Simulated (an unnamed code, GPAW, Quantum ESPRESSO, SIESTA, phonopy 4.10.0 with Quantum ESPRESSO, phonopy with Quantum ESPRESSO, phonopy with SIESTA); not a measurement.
## LaTa (Pm-3m): modes at Γ in several programs

Is this structure of LaTa (Pm-3m) stable at the zone centre, and do the programs agree?

Calculated with Quantum ESPRESSO 7.5; DFT PBE, plane waves, GBRV ultrasoft pseudopotentials (first level).

The structure was built from a prototype and need not be the compound's stable phase.

### 1. Starting point

Symmetry: Pm-3m, No. 221, cubic system. Conventional cell: a = 3.738 Å, b = 3.738 Å, c = 3.738 Å, α = 90.00°, β = 90.00°, γ = 90.00°. Nearest to La lie 8 Ta at 3.24 Å. Nearest to Ta lie 8 La at 3.24 Å. Farther neighbours are not listed.

### 2. A probe with smearing

A cheap run with smearing and empty bands tells whether the crystal has a gap, which sets the smearing width and the k meshes later on.

This step: DFT PBE, scalar-relativistic, plane waves, PAW; PAW set soft_1 (unnamed code).

input.yaml reads:

```yaml
crystal:
  lattice:
    - [3.73848318, 0.0, 0.0]
    - [0.0, 3.73848318, 0.0]
    - [0.0, 0.0, 3.73848318]
  atoms:
    - { symbol: La, position: [0.0, 0.0, 0.0] }
    - { symbol: Ta, position: [0.5, 0.5, 0.5] }
kpoints:
  mp_grid: { grid: [6, 6, 6] }
hamiltonian:
  xc: pbe
  pseudopotentials: { kind: paw, paw: { folder: soft_1 } }
scf:
  occupations: { method: gaussian, width: 0.1 }
output:
  forces: true
  stress: true
  eigenvalues: true
```

Run with:

```sh
> dft run input.yaml --threads 4 --pin off --max-ram 9216MiB --backend cpu --events-out ev --progress --plain --runs-dir out
```

Numbers of over 12 decimals in the logs are rounded to 6 here.

Output:

```text
Engine: dft, aarch64-unknown-linux-gnu
Pseudopotentials: kind: paw
Pseudopotential: La, paw, valence charge 11, recommended cutoff 420 eV (normal), soft_1/La.paw
Pseudopotential: Ta, paw, valence charge 13, recommended cutoff 420 eV (normal), soft_1/Ta.paw
Functional definition: PBE
  parameter kappa = 0.804
  parameter beta = 0.066725
  exchange = pbe_x(kappa = kappa, mu = beta*pi^2/3)
  correlation = pbe_c(beta = beta)
Crystal: 2 atoms, lattice volume = 52.250 Å³
Basis set: ecut = 420 eV, 1021 PW (Γ), exchange–correlation on 50×50×50 points (8 copies of the dense FFT grid, shifted against one another)
Bands: 16, of which v1, the nominal top of the filled ones, is band 12 counted from 1 (11 counted from 0)
Symmetry: 48 space group operations
Space group: Pm-3m (ITA 221), of the structure as read, at distance tolerance 3.7e-5 Å
k-points: 20 of 216
[...]
E_aug_tail   = 0.000088  (compensation charges beyond the density's cutoff)
  E_ewald      = -2026.339778
  E_smearing   = -0.026913  (= −TS)
  E_closure    = 0.000000  (closes the sum)
  Σ components = -16181.810887   (vs F -16181.810887, Δ=0.00e0)
--- Forces (eV/Å), atoms counted from 1 ---
  atom   1  La    -0.00000000     0.00000000     0.00000000
  atom   2  Ta     0.00000000    -0.00000000    -0.00000000
  max |Σ_I F_I| component: 1.64e-29 eV/Å
--- Stress (GPa, compression-positive) ---
       -3.234894       0.000000       0.000000
       -0.000000      -3.234894       0.000000
        0.000000       0.000000      -3.234894
  P = ⅓ Tr σ = -3.2349 GPa (-32.349 kbar)
--- Band table (eV; the first three rows and the last of 20) ---
  k-point 0: bands = [... 8 lower, 9.0358, 11.4461, 11.4461, 14.8712, 14.8712, 14.8712, 16.9982, 16.9982]
  k-point 1: bands = [... 8 lower, 9.5949, 11.6698, 11.9219, 14.7661, 14.7661, 14.9423, 16.5198, 16.8854]
  k-point 2: bands = [... 8 lower, 10.9567, 12.2874, 12.7970, 14.6937, 14.6937, 15.0863, 15.3228, 16.4250]
  k-point 19: bands = [... 8 lower, 13.1603, 13.1603, 13.1603, 14.5395, 14.5395, 14.5395, 15.4343, 16.9395]
[key lines of the parts left out:]
SCF converged after 8 iterations
Free energy (F): -16181.810887 eV
Fermi energy:    14.278248 eV
```

It took 1.4 s on 4 threads of Arm Neoverse V1, shared host; peak memory 0.34 GiB.

Worked out from the results:

```
pressure          : -3.235 GPa
volume per atom   : 26.12 Å³
gap on the k-mesh : 0 eV
```

No gap opens on this mesh, so smearing is kept; the start stands at -3.2 GPa.

### 3. The level's own cell, Quantum ESPRESSO PBE

A level has its own equilibrium cell, which is sought here; levels that aren't relaxed below take the first one's cell. Plane waves with GBRV ultrasoft potentials: the basis doesn't move with the atoms and converges with the cutoff.

This step: DFT PBE, plane waves, GBRV ultrasoft pseudopotentials (Quantum ESPRESSO 7.5).

relax.py reads:

```python
import os
import numpy as np
from ase.io import read, write
from ase.calculators.espresso import Espresso, EspressoProfile
from ase.constraints import FixSymmetry
from ase.optimize import BFGS
from ase.filters import FrechetCellFilter

def calculator(label):
    return Espresso(profile=EspressoProfile(command='mpirun -n 4 pw.x -nk 4', pseudo_dir=os.path.abspath('pseudo')), directory=label,
                    pseudopotentials={'La': 'La.upf', 'Ta': 'Ta.upf'}, kpts=(12, 12, 12),
                    input_data=dict(ecutwfc=54.0, ecutrho=324.0, occupations='smearing', smearing='fd', degauss=0.00735, conv_thr=1e-10,
                                    mixing_beta=0.7, electron_maxstep=200, tprnfor=True, tstress=True, disk_io='none'))

atoms = read('POSCAR')
atoms.set_constraint(FixSymmetry(atoms, symprec=1e-3))
atoms.calc = calculator('relax')
opt = BFGS(FrechetCellFilter(atoms), trajectory='relax.traj')
if not opt.run(fmax=0.002, steps=80):
    raise RuntimeError('relaxation not converged')
print('cell', atoms.cell.cellpar().round(4), 'volume per atom', round(atoms.get_volume() / len(atoms), 4))
```

POSCAR reads:

```
La Ta
 1.0000000000000000
     3.7384831799999998    0.0000000000000000    0.0000000000000000
     0.0000000000000000    3.7384831799999998    0.0000000000000000
     0.0000000000000000    0.0000000000000000    3.7384831799999998
 La  Ta 
   1   1
Direct
  0.0000000000000000  0.0000000000000000  0.0000000000000000
  0.5000000000000000  0.5000000000000000  0.5000000000000000
```

Run with:

```sh
> python relax.py
```

Output:

```text
[clock times left out]
Step          Energy          fmax
BFGS:    0    -3324.281777        0.333417
BFGS:    1    -3324.285940        0.260715
BFGS:    2    -3324.292191        0.007800
BFGS:    3    -3324.292206        0.000093
cell [ 3.6988  3.6988  3.6988 90.     90.     90.    ] volume per atom 25.3017
```

Step by step:

| step | energy less that of the first step (eV) | volume (Å³) |
| --- | --- | --- |
| 1 | 0.0000 | 52.25 |
| 2 | -0.0042 | 51.88 |
| 3 | -0.0104 | 50.57 |
| 4 | -0.0104 | 50.60 |

| conventional cell, symmetrised | before | after | change |
| --- | --- | --- | --- |
| a (Å) | 3.738 | 3.699 | -1.1 % |
| b (Å) | 3.738 | 3.699 | -1.1 % |
| c (Å) | 3.738 | 3.699 | -1.1 % |
| volume (Å³/atom) | 26.12 | 25.30 | -3.2 % |

Final coordinates:

```
CELL_PARAMETERS angstrom
3.69879 0.00000 0.00000
0.00000 3.69879 0.00000
0.00000 0.00000 3.69879
ATOMIC_POSITIONS crystal
La 0.00000 0.00000 0.00000
Ta 0.50000 0.50000 0.50000
```

Worked out from the results:

| Quantity | Value |
| --- | --- |
| volume per atom | 25.30 Å³ |

The cutoff is raised for this step, since the stress converges more slowly than the forces and a low one would shrink the cell.

### 4. Displaced cells, Quantum ESPRESSO PBE (own cell)

At the zone centre all cells move alike, so single atoms of the unit cell are moved, by 0.02 Å along the few directions that symmetry leaves unlike.

forces.py reads:

```python
import os
import numpy as np
from ase.io import read, write
from ase.calculators.espresso import Espresso, EspressoProfile
from glob import glob

def calculator(label):
    return Espresso(profile=EspressoProfile(command='mpirun -n 4 pw.x -nk 4', pseudo_dir=os.path.abspath('pseudo')), directory=label,
                    pseudopotentials={'La': 'La.upf', 'Ta': 'Ta.upf'}, kpts=(12, 12, 12),
                    input_data=dict(ecutwfc=40.0, ecutrho=240.0, occupations='smearing', smearing='fd', degauss=0.00735, conv_thr=1e-10,
                                    mixing_beta=0.7, electron_maxstep=200, tprnfor=True, tstress=False, disk_io='none'))

forces = []
for name in sorted(glob('POSCAR-*')):
    atoms = read(name, format='vasp')
    atoms.calc = calculator(name.replace('POSCAR', 'disp'))
    forces.append(atoms.get_forces())
    print(name, 'energy', round(atoms.get_potential_energy(), 6), 'eV  largest force', round(float(abs(forces[-1]).max()), 5), 'eV/A', flush=True)
np.save('forces.npy', np.array(forces))
```

POSCAR reads:

```
La Ta
 1.0000000000000000
     3.6987914000000002    0.0000000000000000    0.0000000000000000
     0.0000000000000000    3.6987914000000002    0.0000000000000000
     0.0000000000000000    0.0000000000000000    3.6987914000000002
 La  Ta 
   1   1
Direct
  0.0000000000000000  0.0000000000000000  0.0000000000000000
  0.5000000000000000  0.5000000000000000  0.5000000000000000
```

displace.py reads:

```python
import phonopy
from phonopy.interface.calculator import read_crystal_structure, write_supercells_with_displacements

cell, info = read_crystal_structure('POSCAR', interface_mode='vasp')
ph = phonopy.Phonopy(cell, supercell_matrix=[1, 1, 1], primitive_matrix='P')
ph.generate_displacements(distance=0.02)
write_supercells_with_displacements('vasp', ph.supercell, ph.supercells_with_displacements)
ph.save('phonopy_disp.yaml')
print(len(ph.supercells_with_displacements), 'displaced supercells of', len(ph.supercell), 'atoms')
```

Run with:

```sh
> python displace.py
> python forces.py
```

Output:

```text
POSCAR-001 energy -3324.24742 eV  largest force 0.08511 eV/A
POSCAR-002 energy -3324.247417 eV  largest force 0.08524 eV/A
```

The largest force component is 0.085 eV/Å. The forces are taken at 40 Ry, well under the cutoff of the relaxation, so they carry a larger basis error.

### 5. From forces to phonons, Quantum ESPRESSO PBE (own cell)

Forces over shifts give the constants, symmetry fills in the rest, and the drift of the forces is removed so that the acoustic modes vanish at Γ.

phonons.py reads:

```python
import numpy as np
import phonopy

ph = phonopy.load('phonopy_disp.yaml', produce_fc=False, is_nac=False)
f = np.load('forces.npy')
ph.forces = f - f.mean(axis=1, keepdims=True)
ph.produce_force_constants()
ph.symmetrize_force_constants()
ph.run_qpoints([[0, 0, 0]])
print('THz', np.round(ph.qpoints.frequencies[0], 3))
ph.set_irreps([0, 0, 0], degeneracy_tolerance=0.05)
ph.show_irreps()
```

Run with:

```sh
> python phonons.py
```

Output:

```text
THz [-0.    -0.     0.     3.639  3.639  3.639]

-------------------------------
  Irreducible representations
-------------------------------
q-point: [0. 0. 0.]
Point group: m-3m
Point group at q-point: m-3m

Original rotation matrices:

     1         2         3         4         5         6
 --------  --------  --------  --------  --------  --------
  1  0  0  -1  0  0   0 -1  0   0  1  0  -1  0  0   1  0  0
  0  1  0   0 -1  0   1  0  0  -1  0  0   0 -1  0   0  1  0
  0  0  1   0  0 -1   0  0  1   0  0 -1   0  0  1   0  0 -1

     7         8         9        10        11        12
 --------  --------  --------  --------  --------  --------
  0  1  0   0 -1  0   1  0  0  -1  0  0   0 -1  0   0  1  0
 -1  0  0   1  0  0   0 -1  0   0  1  0  -1  0  0   1  0  0
  0  0  1   0  0 -1   0  0 -1   0  0  1   0  0 -1   0  0  1

    13        14        15        16        17        18
 --------  --------  --------  --------  --------  --------
 -1  0  0   1  0  0   0  1  0   0 -1  0   0  0  1   0  0 -1
  0  1  0   0 -1  0   1  0  0  -1  0  0   1  0  0  -1  0  0
  0  0 -1   0  0  1   0  0 -1   0  0  1   0  1  0   0 -1  0

    19        20        21        22        23        24
 --------  --------  --------  --------  --------  --------
  0  0  1   0  0 -1   0  0  1   0  0 -1   0  0  1   0  0 -1
  0 -1  0   0  1  0  -1  0  0   1  0  0   0  1  0   0 -1  0
  1  0  0  -1  0  0   0 -1  0   0  1  0  -1  0  0   1  0  0

    25        26        27        28        29        30
 --------  --------  --------  --------  --------  --------
  0  0 -1   0  0  1   0  0 -1   0  0  1   0  0 -1   0  0  1
  1  0  0  -1  0  0   0 -1  0   0  1  0  -1  0  0   1  0  0
  0 -1  0   0  1  0  -1  0  0   1  0  0   0  1  0   0 -1  0

    31        32        33        34        35        36
 --------  --------  --------  --------  --------  --------
  0  0 -1   0  0  1   0  1  0   0 -1  0   1  0  0  -1  0  0
[...]
37        38        39        40        41        42
 --------  --------  --------  --------  --------  --------
[...]
43        44        45        46        47        48
 --------  --------  --------  --------  --------  --------
[...]
Transformation matrix:

 1.000  0.000  0.000
 0.000  1.000  0.000
 0.000  0.000  1.000

Rotation matrices after transformation matrix:

     E         i        C4        S4       C4^2       sgh
 --------  --------  --------  --------  --------  --------
[...]
C4        S4       C4^2       sgh       C2        sgd
 --------  --------  --------  --------  --------  --------
[...]
C4^2       sgh       C2        sgd       C3        S6
 --------  --------  --------  --------  --------  --------
[...]
C2        sgd       C3        S6        C4        S4
 --------  --------  --------  --------  --------  --------
[...]
C3        S6        C2        sgd       C3        S6
 --------  --------  --------  --------  --------  --------
[...]
C4        S4        C3        S6        C4        S4
 --------  --------  --------  --------  --------  --------
[...]
0  1  0   0 -1  0   0  0  1   0  0 -1   0  0  1   0  0 -1
  1  0  0  -1  0  0   1  0  0  -1  0  0   0 -1  0   0  1  0

    C3        S6        C2        sgd       C3        S6
 --------  --------  --------  --------  --------  --------
  0 -1  0   0  1  0  -1  0  0   1  0  0   0 -1  0   0  1  0
  0  0  1   0  0 -1   0  0  1   0  0 -1   0  0 -1   0  0  1
 -1  0  0   1  0  0   0  1  0   0 -1  0   1  0  0  -1  0  0

    C2        sgd       C3        S6        C4        S4
 --------  --------  --------  --------  --------  --------
 -1  0  0   1  0  0   0  1  0   0 -1  0   1  0  0  -1  0  0
  0  0 -1   0  0  1   0  0 -1   0  0  1   0  0 -1   0  0  1
  0 -1  0   0  1  0  -1  0  0   1  0  0   0  1  0   0 -1  0

Character table:

  1 (  -0.000): T1u
    ( 3,   0.0) ( 3, 180.0) ( 1,   0.0) ( 1, 180.0) ( 1, 180.0) ( 1,   0.0)
    ( 1,   0.0) ( 1, 180.0) ( 1, 180.0) ( 1,   0.0) ( 1, 180.0) ( 1,   0.0)
    ( 1, 180.0) ( 1,   0.0) ( 1, 180.0) ( 1,   0.0) ( 0,   0.0) ( 0,   0.0)
    ( 1, 180.0) ( 1,   0.0) ( 0,   0.0) ( 0,   0.0) ( 1,   0.0) ( 1, 180.0)
    ( 0,   0.0) ( 0,   0.0) ( 1, 180.0) ( 1,   0.0) ( 0,   0.0) ( 0,   0.0)
    ( 1,   0.0) ( 1, 180.0) ( 0,   0.0) ( 0,   0.0) ( 1,   0.0) ( 1, 180.0)
    ( 0,   0.0) ( 0,   0.0) ( 1, 180.0) ( 1,   0.0) ( 0,   0.0) ( 0,   0.0)
    ( 1, 180.0) ( 1,   0.0) ( 0,   0.0) ( 0,   0.0) ( 1,   0.0) ( 1, 180.0)

  4 (   3.639): T1u
    ( 3,   0.0) ( 3, 180.0) ( 1,   0.0) ( 1, 180.0) ( 1, 180.0) ( 1,   0.0)
    ( 1,   0.0) ( 1, 180.0) ( 1, 180.0) ( 1,   0.0) ( 1, 180.0) ( 1,   0.0)
    ( 1, 180.0) ( 1,   0.0) ( 1, 180.0) ( 1,   0.0) ( 0,   0.0) ( 0,   0.0)
    ( 1, 180.0) ( 1,   0.0) ( 0,   0.0) ( 0,   0.0) ( 1,   0.0) ( 1, 180.0)
    ( 0,   0.0) ( 0,   0.0) ( 1, 180.0) ( 1,   0.0) ( 0,   0.0) ( 0,   0.0)
    ( 1,   0.0) ( 1, 180.0) ( 0,   0.0) ( 0,   0.0) ( 1,   0.0) ( 1, 180.0)
    ( 0,   0.0) ( 0,   0.0) ( 1, 180.0) ( 1,   0.0) ( 0,   0.0) ( 0,   0.0)
    ( 1, 180.0) ( 1,   0.0) ( 0,   0.0) ( 0,   0.0) ( 1,   0.0) ( 1, 180.0)
```

Worked out from the results:

```
highest optical zone-centre mode (no LO-TO term) : 121.4 cm⁻¹
lowest optical zone-centre mode                  : 121.4 cm⁻¹
```

No LO-TO term; unit eigenvectors of the mass-weighted matrix. The modes at Γ (shares of kinetic energy by element, %):

| mode | frequency (cm⁻¹) | symmetry | La % | Ta % |
| --- | --- | --- | --- | --- |
| 1 | 0.0 | T1u | 43 | 57 |
| 2 | 0.0 | T1u | 43 | 57 |
| 3 | 0.0 | T1u | 43 | 57 |
| 4 | 121.4 | T1u | 57 | 43 |
| 5 | 121.4 | T1u | 57 | 43 |
| 6 | 121.4 | T1u | 57 | 43 |

Displacements in mode 6 (121.4 cm⁻¹), the largest set to 1:
```
La1  0.00  0.00  1.00
Ta2  0.00  0.00 -0.77
```

The lowest optical mode at Γ lies at 121 cm⁻¹.

### 6. The level's own cell, SIESTA PBE DZP

A level has its own equilibrium cell, which is sought here; levels that aren't relaxed below take the first one's cell. Strictly confined atomic orbitals (DZP) keep the basis small; forces then carry an error of the basis and a ripple from the real-space grid.

This step: DFT PBE, numerical atomic orbitals (DZP), PseudoDojo norm-conserving pseudopotentials converted to PSML (SIESTA 5.4.2).

relax.py reads:

```python
import os
import numpy as np
from ase.io import read, write
from ase.units import Rydberg
from ase.calculators.siesta import Siesta
from ase.calculators.siesta.parameters import Species
from ase.constraints import FixSymmetry
from ase.optimize import BFGS
from ase.filters import FrechetCellFilter

def calculator(label):
    return Siesta(label='siesta', directory=label, command='mpirun -n 4 siesta < PREFIX.fdf > PREFIX.out', xc='PBE', basis_set='DZP',
                  energy_shift=0.01 * Rydberg, mesh_cutoff=800 * Rydberg, spin='non-polarized', pseudo_path=os.path.abspath('pseudo'), symlink_pseudos=True,
                  species=[Species(symbol=e, basis_set='DZP', pseudopotential=e + '.psml') for e in ['La', 'Ta']],
                  fdf_arguments={'kgrid.MonkhorstPack': ['12 0 0 0.0', '0 12 0 0.0', '0 0 12 0.0'], 'SCF.DM.Tolerance': 1e-6, 'MaxSCFIterations': 200, 'SCF.MustConverge': True,
                                 'ElectronicTemperature': '0.1 eV', 'SCF.Mixer.Weight': 0.2, 'SCF.Mixer.History': 8, 'Diag.ParallelOverK': True,
                                 'Grid.CellSampling': ['0.5 0.5 0.0', '0.5 0.0 0.5', '0.0 0.5 0.5']})

atoms = read('POSCAR')
atoms.set_constraint(FixSymmetry(atoms, symprec=1e-3))
atoms.calc = calculator('relax')
opt = BFGS(FrechetCellFilter(atoms), trajectory='relax.traj')
if not opt.run(fmax=0.002, steps=80):
    raise RuntimeError('relaxation not converged')
print('cell', atoms.cell.cellpar().round(4), 'volume per atom', round(atoms.get_volume() / len(atoms), 4))
```

POSCAR is that of step 4.

Run with:

```sh
> python relax.py
```

Output:

```text
[clock times left out]
Step          Energy          fmax
BFGS:    0    -2723.553290        0.101224
BFGS:    1    -2723.553660        0.073464
BFGS:    2    -2723.554070        0.002253
BFGS:    3    -2723.554071        0.000653
cell [ 3.7088  3.7088  3.7088 90.     90.     90.    ] volume per atom 25.5072
```

The steps of the relaxation:

| step | energy less that of the first step (eV) | volume (Å³) |
| --- | --- | --- |
| 1 | 0.0000 | 50.60 |
| 2 | -0.0004 | 50.71 |
| 3 | -0.0008 | 51.01 |
| 4 | -0.0008 | 51.01 |

| conventional cell, symmetrised | before | after | change |
| --- | --- | --- | --- |
| a (Å) | 3.699 | 3.709 | +0.3 % |
| b (Å) | 3.699 | 3.709 | +0.3 % |
| c (Å) | 3.699 | 3.709 | +0.3 % |
| volume (Å³/atom) | 25.30 | 25.51 | +0.8 % |

Final coordinates:

```
CELL_PARAMETERS angstrom
3.70878 0.00000 0.00000
0.00000 3.70878 0.00000
0.00000 0.00000 3.70878
ATOMIC_POSITIONS crystal
La 0.00000 0.00000 0.00000
Ta 0.50000 0.50000 0.50000
```

Numbers from this step:

- volume per atom: 25.51 Å³

Its volume is 0.8 % above that of the first level.

### 7. Displaced cells, SIESTA PBE DZP (own cell)

forces.py reads:

```python
import os
import numpy as np
from ase.io import read, write
from ase.units import Rydberg
from ase.calculators.siesta import Siesta
from ase.calculators.siesta.parameters import Species
from glob import glob

def calculator(label):
    return Siesta(label='siesta', directory=label, command='mpirun -n 4 siesta < PREFIX.fdf > PREFIX.out', xc='PBE', basis_set='DZP',
                  energy_shift=0.01 * Rydberg, mesh_cutoff=800 * Rydberg, spin='non-polarized', pseudo_path=os.path.abspath('pseudo'), symlink_pseudos=True,
                  species=[Species(symbol=e, basis_set='DZP', pseudopotential=e + '.psml') for e in ['La', 'Ta']],
                  fdf_arguments={'kgrid.MonkhorstPack': ['12 0 0 0.0', '0 12 0 0.0', '0 0 12 0.0'], 'SCF.DM.Tolerance': 1e-6, 'MaxSCFIterations': 200, 'SCF.MustConverge': True,
                                 'ElectronicTemperature': '0.1 eV', 'SCF.Mixer.Weight': 0.2, 'SCF.Mixer.History': 8, 'Diag.ParallelOverK': True,
                                 'Grid.CellSampling': ['0.5 0.5 0.0', '0.5 0.0 0.5', '0.0 0.5 0.5']})

forces = []
for name in sorted(glob('POSCAR-*')):
    atoms = read(name, format='vasp')
    atoms.calc = calculator(name.replace('POSCAR', 'disp'))
    forces.append(atoms.get_forces())
    print(name, 'energy', round(atoms.get_potential_energy(), 6), 'eV  largest force', round(float(abs(forces[-1]).max()), 5), 'eV/A', flush=True)
np.save('forces.npy', np.array(forces))
```

POSCAR reads:

```
La Ta
 1.0000000000000000
     3.7087805000000009    0.0000000000000000    0.0000000000000000
     0.0000000000000000    3.7087805000000009    0.0000000000000000
     0.0000000000000000    0.0000000000000000    3.7087805000000009
 La  Ta 
   1   1
Direct
  0.0000000000000000  0.0000000000000000  0.0000000000000000
  0.5000000000000000  0.5000000000000000  0.5000000000000000
```

displace.py is that of step 4.

Run with:

```sh
> python displace.py
> python forces.py
```

Output:

```text
POSCAR-001 energy -2723.439261 eV  largest force 0.10153 eV/A
POSCAR-002 energy -2723.43924 eV  largest force 0.10152 eV/A
```

Numbers from this step:

* net force left over, by displaced cell: 9.20e-4, 3.00e-5 eV/Å

The largest force component is 0.10 eV/Å.

(Continued in part 2 of 2.)

[Host names and launcher messages were left out of these logs when they were recorded.]

[Logs are printed without paths, hosts, clocks, repeated set-up lines and the standing remarks that a program may print on its own settings, such as how far it seeks lower states.]

[Hosts, paths, dates, database ids (printed as entryN), source tags and the programs' standing remarks are cut or masked in the printed files.]
